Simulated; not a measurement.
# Dielectric response of SrZrO3 (001), SrO faces films

How well do thin perovskite SrZrO3 (001), SrO faces films screen a perpendicular field?

Program: an electronic-structure code. Level of theory: plane-wave DFT, PBEsol, built-in PAW. Results are calculated unless marked as measured.

## (1) Set-up

The cell holds 12 atoms: 3 Sr, 7 O and 2 Zr. Its edges and angles: a = 4.100 Å, b = 4.100 Å, c = 26.200 Å, α = 90.0°, β = 90.0°, γ = 90.0°. It derives from SrZrO3 (perovskite SrZrO3). Vacuum lies along c.

## (2) Relaxing the film, 12 atoms, units 2

The structure is relaxed first, because levels and dipoles at a surface follow the positions of the outer atoms.

The input, input.yaml:

```yaml
crystal:
  lattice:
    - [4.1, 0.0, 0.0]
    - [0.0, 4.1, 0.0]
    - [0.0, 0.0, 26.2]
  atoms:
    - { symbol: Sr, position: [0.0, 0.0, 0.3435114504] }
    - { symbol: O, position: [0.5, 0.5, 0.3435114504] }
    - { symbol: Zr, position: [0.5, 0.5, 0.4217557252] }
    - { symbol: O, position: [0.0, 0.5, 0.4217557252] }
    - { symbol: O, position: [0.5, 0.0, 0.4217557252] }
    - { symbol: Sr, position: [0.0, 0.0, 0.5] }
    - { symbol: O, position: [0.5, 0.5, 0.5] }
    - { symbol: Zr, position: [0.5, 0.5, 0.5782442748] }
    - { symbol: O, position: [0.0, 0.5, 0.5782442748] }
    - { symbol: O, position: [0.5, 0.0, 0.5782442748] }
    - { symbol: Sr, position: [0.0, 0.0, 0.6564885496] }
    - { symbol: O, position: [0.5, 0.5, 0.6564885496] }
kpoints:
  mp_grid: { grid: [6, 6, 1] }
hamiltonian:
  xc: pbesol
scf:
  occupations: { method: fixed }
  convergence: { dr2_threshold: 1.0e-09 }
efield:
  axis: 3
  dipole_correction: true
  ramp_position: 0.97
  ramp_width: 0.06
relax:
  f_tol: 0.003
  max_steps: 100
output:
  write_potential: true
  write_density: true
  volumetric_format: npy
```

The run is started by

```bash
$ dft run input.yaml --threads 4 --pin off --max-ram 16384MiB --backend cpu --events-out ev --progress --plain --runs-dir out
```

Numbers of over 12 decimals in the logs are rounded to 6 here.

Output:

```text
Engine: dft, aarch64-unknown-linux-gnu
Pseudopotentials: kind: paw
Pseudopotential: Sr, paw, valence charge 10, recommended cutoff 420 eV (normal), Sr.paw
Pseudopotential: O, paw, valence charge 6, recommended cutoff 420 eV (normal), O.paw
Pseudopotential: Zr, paw, valence charge 12, recommended cutoff 420 eV (normal), Zr.paw
Functional definition: PBEsol
  exchange = pbesol_x
  correlation = pbesol_c
Crystal: 12 atoms, lattice volume = 440.422 Å³
Basis set: ecut = 420 eV, 8591 PW (Γ), exchange–correlation on 60×60×360 points (8 copies of the dense FFT grid, shifted against one another)
Bands: 60, of which v1, the nominal top of the filled ones, is band 48 counted from 1 (47 counted from 0)
Symmetry: 8 space group operations
k-points: 10 of 36
Non-local potential: Sr, projectors of the file, l = 0: 3, l = 1: 2, l = 2: 2
Non-local potential: O, projectors of the file, l = 0: 2, l = 1: 2, l = 2: 1
Non-local potential: Zr, projectors of the file, l = 0: 3, l = 1: 2, l = 2: 2, l = 3: 2
PAW form: soft (Blöchl's): semilocal exchange-correlation on the pseudo side does not see the compensation charge
PAW frozen core: Sr, regenerated for the run's functional, and the local potential with it (the file was generated under x = pbe(κ = 0.804, μ = 0.219515), c = pbe(β = 0.066725))
PAW frozen core: O, regenerated for the run's functional, and the local potential with it (the file was generated under x = pbe(κ = 0.804, μ = 0.219515), c = pbe(β = 0.066725))
PAW frozen core: Zr, regenerated for the run's functional, and the local potential with it (the file was generated under x = pbe(κ = 0.804, μ = 0.219515), c = pbe(β = 0.066725))
PAW one-centre angular grid: Sr, 110 points (default); XC on 64 Gauss nodes
PAW one-centre angular grid: O, 110 points (default); XC on 64 Gauss nodes
PAW one-centre angular grid: Zr, 590 points (default); XC on 64 Gauss nodes
Initial density: superposition of atomic densities (neutral atoms: chi_scale 0, normalization atom), corrected by the library's trained network
Initial wavefunctions: pseudopotential atomic-orbital guess
Functional: x = pbesol(κ = 0.804, μ = 0.123457), c = pbesol(β = 0.046)
SCF iter   1: F=—  HF=-22678.468822 eV  |F-HF|=—  |Δ(HF+E_count)|=         —  Δρ=9.45e-3  dr2=3.46e-1  ethr=1.77e-3  p=0.000 e·Å  D=5.07e-14 V/Å  ΔV_dip=-0.00 eV  dr2_dipole=1.42e-12  V_vac-E_F(+/−)=3.47/3.47 eV  ⟨swp⟩=5.9  Hψ=2529  notcnv=0  defer=88
efield: sawtooth ramp at fractional position 0.9700 (set: `efield.ramp_position`, or a place that a band, a saddle search or an elastic batch's reference lends), width 0.0600; the density the first Hamiltonian is built on has a dipole p = 0.000 e·Å; the dipole correction subtracts the counter field D = 5.07e-14 V/Å, which shifts the + side's vacuum level by -0.00 eV against the − side's; the planar-averaged density in the ramp window peaks in size at 1.3e-5 e/Å³
preconditioner: auto → Resta (q_TF=auto, 2.117 Å⁻¹)  ε∞=2.5  [insulator: Δε(μ)=2.038 eV  Ē_g=12.631 eV  n_scr=68 (ndim 8)  ℏωp=15.2 eV  f_vac=0.568  ε∞_Penn≈2.5  vacuum switching on, ρ_ref=1.2e-2 e/Å³]
SCF iter   2: F=—  HF=-22678.412007 eV  |F-HF|=—  |Δ(HF+E_count)|=   5.68e-2  Δρ=4.69e-3  dr2=7.99e-2  ethr=3.61e-4  p=-0.000 e·Å  D=-1.52e-7 V/Å  ΔV_dip=0.00 eV  dr2_dipole=7.24e-12  V_vac-E_F(+/−)=3.67/3.67 eV  ⟨swp⟩=2.5  Hψ=1033  notcnv=0  defer=95
density mixer auto → msr1: gapped (density of states about μ 0.04 of a free-electron gas's, 68 screened modes)
SCF iter   3: F=—  HF=-22678.394827 eV  |F-HF|=—  |Δ(HF+E_count)|=   1.72e-2  Δρ=7.43e-4  dr2=2.94e-3  ethr=8.33e-5  p=-0.000 e·Å  D=-4.23e-8 V/Å  ΔV_dip=0.00 eV  dr2_dipole=2.47e-12  V_vac-E_F(+/−)=3.51/3.51 eV  ⟨swp⟩=2.0  Hψ=839  notcnv=0  defer=99
SCF iter   4: F=—  HF=-22678.395746 eV  |F-HF|=—  |Δ(HF+E_count)|=   9.19e-4  Δρ=5.84e-4  dr2=1.60e-3  ethr=3.06e-6  p=-0.000 e·Å  D=-5.94e-7 V/Å  ΔV_dip=0.00 eV  dr2_dipole=2.34e-12  V_vac-E_F(+/−)=3.39/3.39 eV  ⟨swp⟩=3.3  Hψ=922  notcnv=0  defer=100
SCF iter   5: F=—  HF=-22678.395569 eV  |F-HF|=—  |Δ(HF+E_count)|=   1.77e-4  Δρ=1.06e-4  dr2=4.80e-5  ethr=1.67e-6  p=-0.000 e·Å  D=-3.99e-7 V/Å  ΔV_dip=0.00 eV  dr2_dipole=6.56e-12  V_vac-E_F(+/−)=3.35/3.35 eV  ⟨swp⟩=2.8  Hψ=821  notcnv=0  defer=100
SCF iter   6: F=—  HF=-22678.395568 eV  |F-HF|=—  |Δ(HF+E_count)|=   8.03e-7  Δρ=5.09e-5  dr2=1.07e-5  ethr=5.00e-8  p=0.000 e·Å  D=6.41e-7 V/Å  ΔV_dip=-0.00 eV  dr2_dipole=1.58e-11  V_vac-E_F(+/−)=3.34/3.34 eV  ⟨swp⟩=2.0  Hψ=915  notcnv=0  defer=100
SCF iter   7: F=—  HF=-22678.395576 eV  |F-HF|=—  |Δ(HF+E_count)|=   7.67e-6  Δρ=2.16e-5  dr2=2.13e-6  ethr=1.11e-8  p=-0.000 e·Å  D=-1.82e-8 V/Å  ΔV_dip=0.00 eV  dr2_dipole=2.92e-13  V_vac-E_F(+/−)=3.34/3.34 eV  ⟨swp⟩=2.0  Hψ=848  notcnv=0  defer=96
SCF iter   8: F=—  HF=-22678.395911 eV  |F-HF|=—  |Δ(HF+E_count)|=   3.35e-4  Δρ=5.98e-6  dr2=1.57e-7  ethr=2.22e-9  p=-0.000 e·Å  D=-8.71e-8 V/Å  ΔV_dip=0.00 eV  dr2_dipole=8.71e-15  V_vac-E_F(+/−)=3.34/3.34 eV  ⟨swp⟩=2.0  Hψ=902  notcnv=0  defer=89
SCF iter   9: F=—  HF=-22678.395911 eV  |F-HF|=—  |Δ(HF+E_count)|=   3.79e-7  Δρ=1.19e-6  dr2=1.12e-8  ethr=1.64e-10  p=0.000 e·Å  D=3.18e-8 V/Å  ΔV_dip=-0.00 eV  dr2_dipole=1.58e-13  V_vac-E_F(+/−)=3.34/3.34 eV  ⟨swp⟩=2.0  Hψ=907  notcnv=0  defer=89
SCF iter  10: F=-22678.395911 eV  HF=-22678.395911 eV  |F-HF|=6.77e-10  |Δ(HF+E_count)|=   8.69e-9  Δρ=3.78e-7  dr2=5.59e-10  ethr=1.04e-12  p=0.000 e·Å  D=7.46e-8 V/Å  ΔV_dip=-0.00 eV  dr2_dipole=1.06e-12  V_vac-E_F(+/−)=3.34/3.34 eV  ⟨swp⟩=8.0  Hψ=4338  notcnv=0
SCF 1 converged in 10 iterations: F = -22678.395911 eV  dr2 = 5.59e-10
  greatest PAW one-centre occupation: 0.996 electrons in one spin orbital (limit 2), on the Zr atom at site 2 (counted from 0), in its partial waves of l = 0
relax step   1: F+E_penalty+E_count = -22678.39591144 eV  Δ(F+E_penalty+E_count) = +0.000e0 eV  max|allowed force component| = 1.614e0 eV/Å  Δτ_max = 0.0000 Å  (10 SCF iters, accepted)
Initial density: handed on by an earlier stage of this run
Initial wavefunctions: those handed on with the density
iter 1 solved again at ethr=4.89e-4 eV; its pass at ethr=3.10e-3 eV (dr2=4.69e-1 eV) is discarded
SCF iter   1: F=—  HF=-22678.962759 eV  |F-HF|=—  |Δ(HF+E_count)|=         —  Δρ=5.40e-3  dr2=4.85e-1  ethr=4.89e-4  p=0.000 e·Å  D=7.46e-8 V/Å  ΔV_dip=-0.00 eV  dr2_dipole=1.53e-11  V_vac-E_F(+/−)=3.47/3.47 eV  ⟨swp⟩=1.5  Hψ=2250  notcnv=0  defer=82
[...]
relax step   5: F+E_penalty+E_count = -22678.92256712 eV  Δ(F+E_penalty+E_count) = -4.262e-4 eV  max|allowed force component| = 2.555e-2 eV/Å  Δτ_max = 0.0065 Å  (8 SCF iters, accepted)
SCF iter   1: F=—  HF=-22678.922302 eV  |F-HF|=—  |Δ(HF+E_count)|=         —  Δρ=1.68e-4  dr2=9.08e-5  ethr=8.79e-6  p=0.000 e·Å  D=9.39e-7 V/Å  ΔV_dip=-0.00 eV  dr2_dipole=3.77e-13  V_vac-E_F(+/−)=4.56/4.56 eV  ⟨swp⟩=4.1  Hψ=986  notcnv=0  defer=100
efield: sawtooth ramp at fractional position 0.9700 (set: `efield.ramp_position`, or a place that a band, a saddle search or an elastic batch's reference lends), width 0.0600; the density the first Hamiltonian is built on has a dipole p = 0.000 e·Å; the dipole correction subtracts the counter field D = 9.39e-7 V/Å, which shifts the + side's vacuum level by -0.00 eV against the − side's; the planar-averaged density in the ramp window peaks in size at 4.8e-6 e/Å³
preconditioner: auto → Resta (q_TF=auto, 2.117 Å⁻¹)  ε∞=2.3  [insulator: Δε(μ)=3.061 eV  Ē_g=13.188 eV  n_scr=68 (ndim 8)  ℏωp=15.2 eV  f_vac=0.578  ε∞_Penn≈2.3  vacuum switching on, ρ_ref=1.3e-2 e/Å³]
SCF iter   2: F=—  HF=-22678.922315 eV  |F-HF|=—  |Δ(HF+E_count)|=   1.25e-5  Δρ=8.51e-5  dr2=2.29e-5  ethr=9.46e-8  p=0.000 e·Å  D=9.01e-7 V/Å  ΔV_dip=-0.00 eV  dr2_dipole=2.39e-14  V_vac-E_F(+/−)=4.56/4.56 eV  ⟨swp⟩=2.9  Hψ=1111  notcnv=0  defer=100  κ⁻¹=1.0e0(r=1)
density mixer auto → broyden: gapped, where msr1 would fit the directions that read negative (density of states about μ 0.01 of a free-electron gas's, 68 screened modes)
SCF iter   3: F=—  HF=-22678.922303 eV  |F-HF|=—  |Δ(HF+E_count)|=   1.16e-5  Δρ=3.40e-5  dr2=4.26e-6  ethr=2.39e-8  p=0.000 e·Å  D=1.02e-6 V/Å  ΔV_dip=-0.00 eV  dr2_dipole=8.07e-14  V_vac-E_F(+/−)=4.55/4.55 eV  ⟨swp⟩=2.0  Hψ=946  notcnv=0  defer=89  κ⁻¹=2.6e-1(r=2)
SCF iter   4: F=—  HF=-22678.922646 eV  |F-HF|=—  |Δ(HF+E_count)|=   3.43e-4  Δρ=1.14e-5  dr2=4.84e-7  ethr=4.44e-9  p=0.000 e·Å  D=1.08e-6 V/Å  ΔV_dip=-0.00 eV  dr2_dipole=7.32e-14  V_vac-E_F(+/−)=4.55/4.55 eV  ⟨swp⟩=2.0  Hψ=776  notcnv=0  defer=73  κ⁻¹=2.1e-2(r=3)
SCF iter   5: F=—  HF=-22678.922647 eV  |F-HF|=—  |Δ(HF+E_count)|=   1.49e-7  Δρ=3.59e-6  dr2=4.96e-8  ethr=5.04e-10  p=0.000 e·Å  D=1.16e-6 V/Å  ΔV_dip=-0.00 eV  dr2_dipole=1.23e-15  V_vac-E_F(+/−)=4.55/4.55 eV  ⟨swp⟩=2.5  Hψ=821  notcnv=0  defer=73  κ⁻¹=3.9e-3(r=4)
SCF iter   6: F=—  HF=-22678.922647 eV  |F-HF|=—  |Δ(HF+E_count)|=   4.74e-8  Δρ=1.43e-6  dr2=7.37e-9  ethr=5.16e-11  p=0.000 e·Å  D=1.17e-6 V/Å  ΔV_dip=-0.00 eV  dr2_dipole=2.97e-14  V_vac-E_F(+/−)=4.55/4.55 eV  ⟨swp⟩=2.3  Hψ=882  notcnv=0  defer=73  κ⁻¹=3.2e-4(r=5)
SCF iter   7: F=—  HF=-22678.922647 eV  |F-HF|=—  |Δ(HF+E_count)|=   7.35e-9  Δρ=6.62e-7  dr2=1.65e-9  ethr=7.68e-12  p=0.000 e·Å  D=1.13e-6 V/Å  ΔV_dip=-0.00 eV  dr2_dipole=2.35e-14  V_vac-E_F(+/−)=4.55/4.55 eV  ⟨swp⟩=2.0  Hψ=875  notcnv=0  defer=73  κ⁻¹=1.3e-4(r=6)
SCF iter   8: F=-22678.922647 eV  HF=-22678.922647 eV  |F-HF|=2.26e-10  |Δ(HF+E_count)|=   1.01e-9  Δρ=2.68e-7  dr2=2.29e-10  ethr=1.04e-12  p=0.000 e·Å  D=1.15e-6 V/Å  ΔV_dip=-0.00 eV  dr2_dipole=1.01e-15  V_vac-E_F(+/−)=4.55/4.55 eV  ⟨swp⟩=9.1  Hψ=3802  notcnv=0
SCF 6 converged in 8 iterations: F = -22678.922647 eV  dr2 = 2.29e-10
relax step   6: F+E_penalty+E_count = -22678.92264664 eV  Δ(F+E_penalty+E_count) = -7.952e-5 eV  max|allowed force component| = 2.985e-3 eV/Å  Δτ_max = 0.0041 Å  (8 SCF iters, accepted)
NSCF: frozen V_eff on 10 k-points
the band table was solved once a step of the walk had ended and its energy, with any forces and stress, was formed, with the checks that follow a solve (3833 applications of the Hamiltonian). They found nothing against the state; the energy, forces and stress were not computed again (output.eigenvalues in the input reference)
WARN: The output density's exchange-correlation potential varies sharply where the density is thin. Do not read a vacuum level from v_tot or v_xc, or from such a field of the output density. On a cell that repeats whose density bears no net charge and no dipole along the vacuum's axis use v_es (v_loc + v_h of the components); under efield.dipole_correction with no amplitude use v_es + v_field, which holds any externa [...]
SCF converged after 8 iterations
Stability not checked: this state was not tested for a lower state beside it, because the mixer in use, unlike msr1, does not test its closes by its own steps (another_mixer; see scf.mixing.algorithm and scf.lower_state_search)
Free energy (F): -22678.922647 eV
Harris-Foulkes:  -22678.922647 eV  (|F-HF|=2.26e-10)
Internal energy: -22678.922647 eV  (E = F + TS)
E sigma→0 (E₀):  -22678.922647 eV
Fermi energy:    0.848862 eV
Dipole field:    D = 0.000001 V/Å  (p = 0.000003 e·Å, saw-weighted, corrected)
Work function:   Φ+ = 4.5505 eV   Φ− = 4.5506 eV
Levels:          The Fermi level and band energies are counted from a zero that moves with the ramp; work functions are not
--- Per-component energies (eV) ---
  E_band       = -1185.107728
  E_kinetic    = 2634.654480
  E_local      = -92747.427412  (includes V_loc(G=0)·N_el)
  E_nonlocal   = 1100.457107
  E_hartree    = 44945.018986
  E_xc         = -1353.746720
  E_vxc        = -1529.855381  (∫ρ·V_xc dr)
  E_paw        = -14796.323834  (= ΣΔE_a)
  E_vpaw       = -532.989324  (= ΣTr[D̂ρ^β])
  E_aug_tail   = 0.017214  (compensation charges beyond the density's cutoff)
  E_efield     = 0.000000  (sawtooth field / dipole correction)
  E_vefield    = -0.000000  (∫n·V_field dr)
  E_ewald      = 37537.446034
  E_core_change = 0.981498  (= ΣΔE_core)
  E_smearing   = -0.000000  (= −TS)
  E_closure    = 0.000000  (closes the sum)
  Σ components = -22678.922647   (vs F -22678.922647, Δ=0.00e0)
--- Forces (eV/Å), atoms counted from 1 ---
  atom   1  Sr     0.00000000     0.00000000     0.00210066
  atom   2  O     -0.00000000    -0.00000000    -0.00160202
  atom   3  Zr     0.00000000     0.00000000     0.00298011
  atom   4  O      0.00000000     0.00000000    -0.00025831
  atom   5  O     -0.00000000    -0.00000000    -0.00025831
  atom   6  Sr     0.00000000     0.00000000     0.00000550
  atom   7  O      0.00000000    -0.00000000     0.00000481
  atom   8  Zr    -0.00000000     0.00000000    -0.00298474
  atom   9  O     -0.00000000    -0.00000000     0.00025386
  atom  10  O      0.00000000     0.00000000     0.00025386
  atom  11  Sr    -0.00000000    -0.00000000    -0.00214076
  atom  12  O      0.00000000     0.00000000     0.00164524
  max |Σ_I F_I| component: 1.08e-7 eV/Å
--- Band table (eV; the first three rows and the last of 10) ---
  k-point 0: bands = [... 44 lower, 0.2100, 0.5075, 0.5075, 0.7684, 3.9105, 4.0683, 4.1665, 4.3272, ... 8 higher]
  k-point 1: bands = [... 44 lower, 0.2497, 0.2540, 0.4552, 0.8267, 4.4625, 4.5474, 4.5511, 4.6860, ... 8 higher]
  k-point 2: bands = [... 44 lower, 0.3202, 0.3696, 0.5942, 0.8262, 5.1395, 5.1530, 5.1766, 5.8535, ... 8 higher]
  k-point 9: bands = [... 44 lower, 0.3676, 0.6715, 0.6715, 0.7712, 6.4071, 6.4071, 6.5082, 6.5082, ... 8 higher]
--- Relaxed structure (6 steps of the walk, 6 accepted, 0 SCFs on fresh bases) ---
  F+E_penalty+E_count = -22678.92264664 eV   max|allowed force component| = 2.985e-3 eV/Å
  atoms:
    - { symbol: Sr, position: [1.1378627403753594e-17, 0, 0.352676] }
    - { symbol: O, position: [0.5, 0.5, 0.341503] }
    - { symbol: Zr, position: [0.5, 0.5, 0.419151] }
    - { symbol: O, position: [-1.1087746141959123e-18, 0.5, 0.420863] }
    - { symbol: O, position: [0.5, 0, 0.420863] }
    - { symbol: Sr, position: [0, 0, 0.500000] }
    - { symbol: O, position: [0.5, 0.5, 0.500000] }
    - { symbol: Zr, position: [0.5, 0.5, 0.580849] }
    - { symbol: O, position: [1.1087946313460138e-18, 0.5, 0.579137] }
    - { symbol: O, position: [0.5, 0, 0.579137] }
    - { symbol: Sr, position: [-1.1378410574388746e-17, 0, 0.647324] }
    - { symbol: O, position: [0.5, 0.5, 0.658497] }
```

It took 39 s on 4 threads of Arm Neoverse V1, shared host; peak memory 0.96 GiB; 2.5 min of CPU time.

Relaxation path:

| step | energy less that of the first step (eV) | largest force component (eV/Å) |
| --- | --- | --- |
| 1 | 0.0000 | 1.6139 |
| 2 | -0.4816 | 0.7843 |
| 3 | -0.5055 | 0.5381 |
| 4 | -0.5262 | 0.0600 |
| 5 | -0.5267 | 0.0255 |
| 6 | -0.5267 | 0.0030 |

Forces are held to the 8 operations that the run works with; a distortion that breaks them can't arise in this run.

The atoms that moved most (Å):

| atom | dx | dy | dz | length |
| --- | --- | --- | --- | --- |
| Sr1 | 0.000 | 0.000 | 0.240 | 0.240 |
| Sr11 | 0.000 | 0.000 | -0.240 | 0.240 |
| Zr3 | 0.000 | 0.000 | -0.068 | 0.068 |
| Zr8 | 0.000 | 0.000 | 0.068 | 0.068 |
| O2 | 0.000 | 0.000 | -0.053 | 0.053 |
| O12 | 0.000 | 0.000 | 0.053 | 0.053 |
| O9 | 0.000 | 0.000 | 0.023 | 0.023 |
| O10 | 0.000 | 0.000 | 0.023 | 0.023 |

Final coordinates:

```cif
data_structure
_symmetry_space_group_name_H-M 'P 1'
_symmetry_Int_Tables_number 1
_cell_length_a 4.1000
_cell_length_b 4.1000
_cell_length_c 26.2000
_cell_angle_alpha 90.000
_cell_angle_beta 90.000
_cell_angle_gamma 90.000
_cell_volume 440.42
loop_
_atom_site_label
_atom_site_type_symbol
_atom_site_fract_x
_atom_site_fract_y
_atom_site_fract_z
_atom_site_occupancy
Sr1 Sr 0.00000 0.00000 0.35268 1
O2 O 0.50000 0.50000 0.34150 1
Zr3 Zr 0.50000 0.50000 0.41915 1
O4 O 0.00000 0.50000 0.42086 1
O5 O 0.50000 0.00000 0.42086 1
Sr6 Sr 0.00000 0.00000 0.50000 1
O7 O 0.50000 0.50000 0.50000 1
Zr8 Zr 0.50000 0.50000 0.58085 1
O9 O 0.00000 0.50000 0.57914 1
O10 O 0.50000 0.00000 0.57914 1
Sr11 Sr 0.00000 0.00000 0.64732 1
O12 O 0.50000 0.50000 0.65850 1
```

This step gave:

```
gap on the k-mesh             : 3.062 eV
dipole along the normal       : 2.87e-6 e·Å
ionisation energy, upper face : 4.551 eV
electron affinity, upper face : 1.489 eV
```

Running mean over 4.1 Å of the planar mean; the ramp of the sawtooth is left out. Electron's electrostatic potential energy less the highest filled level against z:

| z (Å) | electron's electrostatic potential energy less the highest filled level (eV) |
| --- | --- |
| 3.5 | 4.55 |
| 4.0 | 4.55 |
| 4.5 | 4.55 |
| 5.0 | 4.54 |
| 5.5 | 4.52 |
| 6.0 | 4.43 |
| 6.5 | 4.01 |
| 7.0 | 2.50 |
| 7.5 | 0.502 |
| 8.0 | -0.578 |
| 8.5 | -1.58 |
| 9.0 | -3.55 |
| 9.5 | -5.31 |
| 10.0 | -5.91 |
| 10.5 | -6.22 |
| 11.0 | -6.69 |
| 11.5 | -6.58 |
| 12.0 | -6.09 |
| 12.5 | -5.76 |
| 13.0 | -5.49 |
| 13.5 | -5.62 |
| 14.0 | -5.96 |
| 14.5 | -6.37 |
| 15.0 | -6.76 |
| 15.5 | -6.42 |
| 16.0 | -6.03 |
| 16.5 | -5.65 |
| 17.0 | -4.38 |
| 17.5 | -2.27 |
| 18.0 | -0.895 |
| 18.5 | -0.0422 |
| 19.0 | 1.64 |
| 19.5 | 3.57 |
| 20.0 | 4.34 |
| 20.5 | 4.50 |
| 21.0 | 4.54 |
| 21.5 | 4.55 |
| 22.0 | 4.55 |
| 22.5 | 4.55 |
| 23.0 | 4.55 |

The relaxation took 6 steps and lowered the energy by 0.53 eV; the largest force on the free atoms ends at 0.0030 eV/Å.

The gap is 3.06 eV, with the valence edge 4.55 eV and the conduction edge 1.49 eV under the upper vacuum level.

(Part 1 of 6 ends here.)

[Logs are printed without paths, hosts, clocks, repeated set-up lines and the standing remarks that a program may print on its own settings, such as how far it seeks lower states.]

[Hosts, paths, dates, database ids (printed as entryN), source tags and the programs' standing remarks are cut or masked in the printed files.]

[Maps of the electrostatic potential energy from the program leave out the sawtooth potential of an applied field or a dipole correction, so their vacuum need not be flat; planar profiles and work functions include it.]
